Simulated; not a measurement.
Computed results, one entry a study. Some values are withheld and marked by numbers in brackets.

```
1T-VSSe monolayer in a perpendicular field
1.0
     3.22255    0.00000    0.00000
    -1.61127    2.79081    0.00000
     0.00000    0.00000   21.05596
Se V S
1 1 1
Direct
  0.66667 0.33333 0.42743
  0.00000 0.00000 0.50565
  0.33333 0.66667 0.57257
# method: plane-wave DFT, PBE-D3(BJ), built-in PAW (and 2 further levels or steps)
# program: unnamed code
# settings of one run: cutoff 420 eV, 18×18×1 k-mesh, smearing width 0.02585 eV, collinear spin, 1 layers, stack 1T-VSSe monolayer, starting moments -0.04 0.48 -0.01 μB
# cost: 10 runs, 2.3 min in all on 4 threads of Intel Xeon Platinum 8488C (Sapphire Rapids), shared host (the runs of this entry)
# notes: The run is spin-polarised, with a total moment of 0.58 μB a cell (absolute 0.74). The program’s warnings: xc potential rough in thin density. There is no gap over 0.03 eV, with or without the field. For an open d or f shell that can be the fault of a semilocal functional without a Hubbard term. Spin-orbit coupling is left out.
# gap without field: none
# work function, upper face: 5.45 eV
# step between the vacuum levels: 0.551 eV
# equivalent conductor thickness, atoms held: 5.22 Å
# equivalent conductor thickness, atoms relaxed: 5.23 Å
```

```
Nb2COF MXene monolayer in a perpendicular field
1.0
     3.12645    0.00000    0.00000
    -1.56323    2.70759    0.00000
     0.00000    0.00000   22.88098
F Nb C O
1 2 1 1
Direct
  0.33333 0.66667 0.39334
  0.66667 0.33333 0.45535
  0.33333 0.66667 0.55989
  0.00000 0.00000 0.50534
  0.66667 0.33333 0.60666
# method: plane-wave DFT, PBE-D4, built-in PAW (and 1 further level or step)
# program: unnamed code
# settings of one run: cutoff 420 eV, 18×18×1 k-mesh, smearing width 0.05 eV, 1 layers, stack Nb2COF MXene monolayer
# cost: 8 runs, 1.8 min in all on 4 threads of Intel Xeon Platinum 8488C (Sapphire Rapids), shared host (the runs of this entry)
# notes: The program’s warnings: xc potential rough in thin density. There is no gap over 0.03 eV, with or without the field. The first relaxation ran with spin and lost its moment, and the later runs have none; other magnetic states were not tried. Spin-orbit coupling is left out. The MXene’s terminations sit over the metal atoms of its far layer; the site over carbon or nitrogen, which some compounds prefer, was not run.
# gap without field: none
# work function, upper face: 5.91 eV
# step between the vacuum levels: [1]
# equivalent conductor thickness, atoms held: 5.53 Å
```

Fill in the bracketed values.

[1] step between the vacuum levels (Nb2COF MXene monolayer): 1.12 eV. The two faces differ: the vacuum level above lies 1.12 eV higher than the one below.

[Logs are printed without paths, hosts, clocks, repeated set-up lines and the standing remarks that a program may print on its own settings, such as how far it seeks lower states.]

[Hosts, paths, dates, database ids (printed as entryN), source tags and the programs' standing remarks are cut or masked in the printed files.]

[Maps of the electrostatic potential energy from the program leave out the sawtooth potential of an applied field or a dipole correction, so their vacuum need not be flat; planar profiles and work functions include it.]
